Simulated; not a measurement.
# Re(0001) / 6.0 Å vacuum / Au(111) under bias, part 2 of 2

Wanted: I(V), the biased transmission and the potential profile of Re(0001) / 6.0 Å vacuum / Au(111).

unnamed code; plane-wave DFT, PBE, PAW files; density and current solved under bias between two reservoirs (Landauer), atoms on ideal sites; PAW set soft_1.

So far. Step 2 (The bias sweep): The biased cycles converged, and the potential of a lead differs from one period to the next by at most 105 meV, more than the few hundredths of an eV wanted.

**4. The same junction, with changed settings**

The run is repeated with changed settings as a check of sensitivity.

This step: plane-wave DFT, PBE, PAW files; density and current solved under bias between two reservoirs (Landauer), atoms on ideal sites; changed: basis.ecutwfc = "25.7 Ry"; PAW set soft_1.

The input, input.yaml:

```yaml
crystal:
  lattice:
    - [2.7608, 0.0, 0.0]
    - [-1.3804, 2.3909229348, 0.0]
    - [0.0, 0.0, 65.4118357462]
  atoms:
    - { symbol: Re, position: [0.3333333333, 0.6666666667, 0.1070142723] }
    - { symbol: Re, position: [0.6666666667, 0.3333333333, 0.1410922029] }
    - { symbol: Re, position: [0.3333333333, 0.6666666667, 0.1751701335] }
    - { symbol: Re, position: [0.6666666667, 0.3333333333, 0.2092480641] }
    - { symbol: Re, position: [0.3333333333, 0.6666666667, 0.2433259947] }
    - { symbol: Re, position: [0.6666666667, 0.3333333333, 0.2774039253] }
    - { symbol: Re, position: [0.3333333333, 0.6666666667, 0.311481856] }
    - { symbol: Re, position: [0.6666666667, 0.3333333333, 0.3455597866] }
    - { symbol: Re, position: [0.3333333333, 0.6666666667, 0.3796377172] }
    - { symbol: Re, position: [0.6666666667, 0.3333333333, 0.4137156478] }
    - { symbol: Re, position: [0.3333333333, 0.6666666667, 0.4477935784] }
    - { symbol: Au, position: [0.0, 0.0, 0.5395200975] }
    - { symbol: Au, position: [0.3333333333, 0.6666666667, 0.5787940564] }
    - { symbol: Au, position: [0.6666666667, 0.3333333333, 0.6180680153] }
    - { symbol: Au, position: [0.0, 0.0, 0.6573419743] }
    - { symbol: Au, position: [0.3333333333, 0.6666666667, 0.6966159332] }
    - { symbol: Au, position: [0.6666666667, 0.3333333333, 0.7358898921] }
    - { symbol: Au, position: [0.0, 0.0, 0.775163851] }
    - { symbol: Au, position: [0.3333333333, 0.6666666667, 0.8144378099] }
    - { symbol: Au, position: [0.6666666667, 0.3333333333, 0.8537117688] }
    - { symbol: Au, position: [0.0, 0.0, 0.8929857277] }
kpoints:
  mp_grid: { grid: [8, 8, 1] }
hamiltonian:
  xc: pbe
  pseudopotentials: { kind: paw, paw: { folder: soft_1 } }
scf:
  occupations: { method: fermi_dirac, width: 0.1 }
  max_iter: 80
output:
  current_voltage:
    leads: [[4, 6], [15, 16]]
    bias: [0.5, -0.5, 1.0, -1.0]
    kmesh: [18, 18]
    de: 0.036
    electrode_ends: [10, 11]
  write_potential: true
  write_density: true
  volumetric_format: npy
basis:
  ecutwfc: "25.7 Ry"
```

The run is started by

```console
$ dft run input.yaml --threads 4 --pin off --max-ram 15360MiB --backend cpu --events-out ev --progress --plain --runs-dir out
```

Numbers of over 12 decimals in the logs are rounded to 6 here.

Log:

```text
Warning: basis.ecutwfc = 349.666313 eV is below the records' recommended 420 eV, and the density's cutoff is lower with it unless basis.ecutrho_ratio is high enough to keep the records' density cutoff: compare with a run at a higher cutoff
[...]
Crystal: 21 atoms, lattice volume = 431.774 Å³
Basis set: ecut = 349.666313 eV, 6445 PW (Γ)
Bands: 213, of which v1, the nominal top of the filled ones, is band 178 counted from 1 (177 counted from 0)
Symmetry: 6 space group operations
[...]
k-points: 10 of 64 (time reversal used)
[...]
SCF iter   1: F=—  HF=-251096.483067 eV  |F-HF|=—  |Δ(HF+E_count)|=         —  Δρ=1.35e-1  dr2=1.90e4  ethr=3.10e-3  ⟨swp⟩=6.8  Hψ=7820  notcnv=0  defer=20
[...]
SCF iter  13: F=-251070.805326 eV  HF=-251070.805326 eV  |F-HF|=4.48e-8  |Δ(HF+E_count)|=   1.06e-7  Δρ=2.58e-6  dr2=5.44e-8  ethr=2.82e-11  ⟨swp⟩=10.6  Hψ=9029  notcnv=0
SCF 1 converged in 13 iterations: F = -251070.805326 eV  dr2 = 5.44e-8
[...]
bias +0 V, iteration  1: dr2 1.44e-1 eV, mean Fermi level 16.0786 eV
bias +0 V, iteration  2: dr2 6.13e-3 eV, mean Fermi level 16.0769 eV
bias +0 V, iteration  3: dr2 5.68e-4 eV, mean Fermi level 16.0787 eV
bias +0 V, iteration  4: dr2 9.10e-5 eV, mean Fermi level 16.0785 eV
bias +0 V, iteration  5: dr2 7.35e-6 eV, mean Fermi level 16.0787 eV
bias +0 V, iteration  6: dr2 6.32e-7 eV, mean Fermi level 16.0788 eV
bias +0 V, iteration  7: dr2 1.49e-7 eV, mean Fermi level 16.0788 eV
bias +0 V, iteration  8: dr2 1.06e-8 eV, mean Fermi level 16.0789 eV
bias +0.5 V, iteration  1: dr2 1.01e2 eV, mean Fermi level 15.9283 eV
bias +0.5 V, iteration  2: dr2 4.70e1 eV, mean Fermi level 16.0068 eV
bias +0.5 V, iteration  3: dr2 3.66e0 eV, mean Fermi level 16.0944 eV
bias +0.5 V, iteration  4: dr2 6.31e-2 eV, mean Fermi level 16.0851 eV
bias +0.5 V, iteration  5: dr2 5.01e-4 eV, mean Fermi level 16.0812 eV
bias +0.5 V, iteration  6: dr2 2.03e-4 eV, mean Fermi level 16.0813 eV
bias +0.5 V, iteration  7: dr2 2.60e-5 eV, mean Fermi level 16.0813 eV
bias +0.5 V, iteration  8: dr2 4.64e-6 eV, mean Fermi level 16.0812 eV
bias +0.5 V, iteration  9: dr2 1.51e-6 eV, mean Fermi level 16.0812 eV
bias +0.5 V, iteration 10: dr2 5.91e-8 eV, mean Fermi level 16.0812 eV
bias -0.5 V, iteration  1: dr2 9.60e-3 eV, mean Fermi level 16.0774 eV
bias -0.5 V, iteration  2: dr2 9.25e-3 eV, mean Fermi level 16.0780 eV
bias -0.5 V, iteration  3: dr2 3.45e-4 eV, mean Fermi level 16.0784 eV
bias -0.5 V, iteration  4: dr2 3.30e-5 eV, mean Fermi level 16.0787 eV
bias -0.5 V, iteration  5: dr2 1.84e-5 eV, mean Fermi level 16.0787 eV
bias -0.5 V, iteration  6: dr2 8.27e-7 eV, mean Fermi level 16.0787 eV
bias -0.5 V, iteration  7: dr2 2.77e-7 eV, mean Fermi level 16.0788 eV
bias -0.5 V, iteration  8: dr2 5.87e-8 eV, mean Fermi level 16.0788 eV
bias +1 V, iteration  1: dr2 3.40e-2 eV, mean Fermi level 16.0808 eV
bias +1 V, iteration  2: dr2 8.39e-3 eV, mean Fermi level 16.0821 eV
bias +1 V, iteration  3: dr2 8.39e-4 eV, mean Fermi level 16.0828 eV
bias +1 V, iteration  4: dr2 4.61e-5 eV, mean Fermi level 16.0831 eV
bias +1 V, iteration  5: dr2 3.40e-5 eV, mean Fermi level 16.0829 eV
bias +1 V, iteration  6: dr2 4.86e-6 eV, mean Fermi level 16.0829 eV
bias +1 V, iteration  7: dr2 4.92e-7 eV, mean Fermi level 16.0830 eV
bias +1 V, iteration  8: dr2 4.03e-8 eV, mean Fermi level 16.0830 eV
bias -1 V, iteration  1: dr2 7.31e-2 eV, mean Fermi level 16.0768 eV
bias -1 V, iteration  2: dr2 8.88e-2 eV, mean Fermi level 16.0767 eV
bias -1 V, iteration  3: dr2 4.09e-3 eV, mean Fermi level 16.0780 eV
bias -1 V, iteration  4: dr2 6.01e-4 eV, mean Fermi level 16.0789 eV
bias -1 V, iteration  5: dr2 1.21e-4 eV, mean Fermi level 16.0788 eV
bias -1 V, iteration  6: dr2 2.82e-5 eV, mean Fermi level 16.0787 eV
bias -1 V, iteration  7: dr2 5.81e-6 eV, mean Fermi level 16.0788 eV
bias -1 V, iteration  8: dr2 2.23e-6 eV, mean Fermi level 16.0789 eV
bias -1 V, iteration  9: dr2 3.35e-7 eV, mean Fermi level 16.0789 eV
bias -1 V, iteration 10: dr2 3.50e-8 eV, mean Fermi level 16.0789 eV
transmission: 148 of 1480 steps passed
transmission: 296 of 1480 steps passed
[...]
transmission: 1480 of 1480 steps passed
[...]
SCF converged after 13 iterations
Free energy (F): -251070.805326 eV
[...]
Internal energy: -251070.338995 eV  (E = F + TS)
E sigma→0 (E₀):  -251070.572160 eV
Entropy (-TS):   -0.466331 eV (-22.206 meV/atom)
Fermi energy:    16.070381 eV
[...]
--- Band table (eV; the first three rows and the last of 10) ---
  k-point 0: bands = [... 174 lower, 14.6459, 14.6459, 14.8279, 14.8279, 14.9117, 14.9977, 14.9977, 15.0525, ... 31 higher]
  k-point 1: bands = [... 174 lower, 14.9486, 14.9599, 14.9607, 14.9897, 15.0820, 15.1336, 15.1582, 15.2913, ... 31 higher]
  k-point 2: bands = [... 174 lower, 15.1873, 15.2067, 15.2179, 15.3698, 15.4216, 15.6749, 15.9532, 16.0091, ... 31 higher]
  k-point 9: bands = [... 174 lower, 17.1951, 17.9288, 18.1388, 18.1609, 18.6904, 18.6980, 18.7389, 18.8697, ... 31 higher]
--- Current–voltage curve ---
[...]
electrodes : end at 29.29 and 35.29 Å
  density    : 236 bands, filled at a thermal energy of 1.000e-1 eV; current at 300 K
[...]
+0.5     2.2674e-7           2.1352e-7            2.2910e-7      2.9240e-10     +0.492           5.46e-3          104.6   10
      -0.5    -1.9393e-7          -2.0158e-7           -1.9397e-7      1.4507e-10     -0.497          -6.01e-3          102.5   8
[...]
-1    -3.8789e-7          -3.7671e-7           -3.8793e-7      3.2244e-11     -0.994          -1.20e-2          101.9   10
  At 0 V the conductance is 2.5329e-7 S, 3.8373e12 S/m².
```

The job ended after 8 min (4 threads of Arm Neoverse V2, shared host; peak memory 2 GiB).

Residual by cycle:

cycle, log10 residual and a bar from the least value:
```
        1        4.3 ##############################
        2        2.5 #########################
        3        1.6 #######################
        4        0.6 #####################
        5        0.1 ###################
        6       -0.7 #################
        8       -2.3 #############
        9       -3.0 ###########
       10       -5.3 #####
       11       -5.8 ####
       12       -6.2 ###
       13       -7.3
```

The run finished with changed settings (basis.ecutwfc = "25.7 Ry"); it serves as a test.

Side by side:

```csv
quantity,this run,sound run,difference
free energy (eV),-251070.81,-251070.89,0.0883
energy at zero smearing (eV),-251070.57,-251070.66,0.0883
Fermi energy (eV),16.070,16.070,7.4e-4
conductance at 0 V (S/m²),3.837e12,3.867e12,-2.9e10
conductance at 0 V per cell (G₀),0.0032691,0.0032941,-2.5e-5
current at 0.5 V (A),2.267e-7,2.272e-7,-5.0e-10
voltage drop at 0.5 V (V),0.49214,0.49214,1.0e-6
current at -0.5 V (A),-1.939e-7,-1.940e-7,1.0e-10
voltage drop at -0.5 V (V),-0.49650,-0.49650,1.0e-6
current at 1 V (A),4.085e-7,4.081e-7,4.3e-10
```

**5. Summary of results**

| Quantity | Value |
| --- | --- |
| conductance at 0 V | 3.9e12 S/m² |
| current density at -1 V | -5.87e12 A/m² |
| current density at -0.5 V | -2.94e12 A/m² |
| current density at 0.5 V | 3.44e12 A/m² |
| current density at 1 V | 6.18e12 A/m² |
| voltage drop at 1 V | 0.982 V |

What this shows: The junction passes 6.2e12 A/m² at 1 V and has a conductance of 3.9e12 S/m² at 0 V. With 0.0033 G0 per surface cell the junction is in the tunnelling regime. 98.2 % of the bias falls between the cuts in the two leads at 1 V, the rest at the reservoirs. From 0.5 to 1 V in size, I/V changes by a factor of 0.90 on the positive branch (near linear) and 1.00 on the negative one (near linear). The conductance at 0 V is 0.56 times I/V at 0.5 V: the 0 V transmission averaged over ±0.25 eV is 0.0048; the step from there to 0.0059 is the change of the transmission under bias. At ±1 V the two directions differ by 5.2 % (14 % on the half mesh), too little to show a rectification. The leads' potential fails to repeat by up to 105 meV, more than the few hundredths of an eV wanted. On every other k-point the current differs by up to 19 % (at 1 V), so the mesh isn't converged. Spin-orbit coupling is left out, which matters for Au and Re. Au(111) is compressed by 4.3 % in plane to fit Re(0001), at its own atomic volume.

[Logs are printed without paths, hosts, clocks, repeated set-up lines and the standing remarks that a program may print on its own settings, such as how far it seeks lower states.]

[Hosts, paths, dates, database ids (printed as entryN), source tags and the programs' standing remarks are cut or masked in the printed files.]
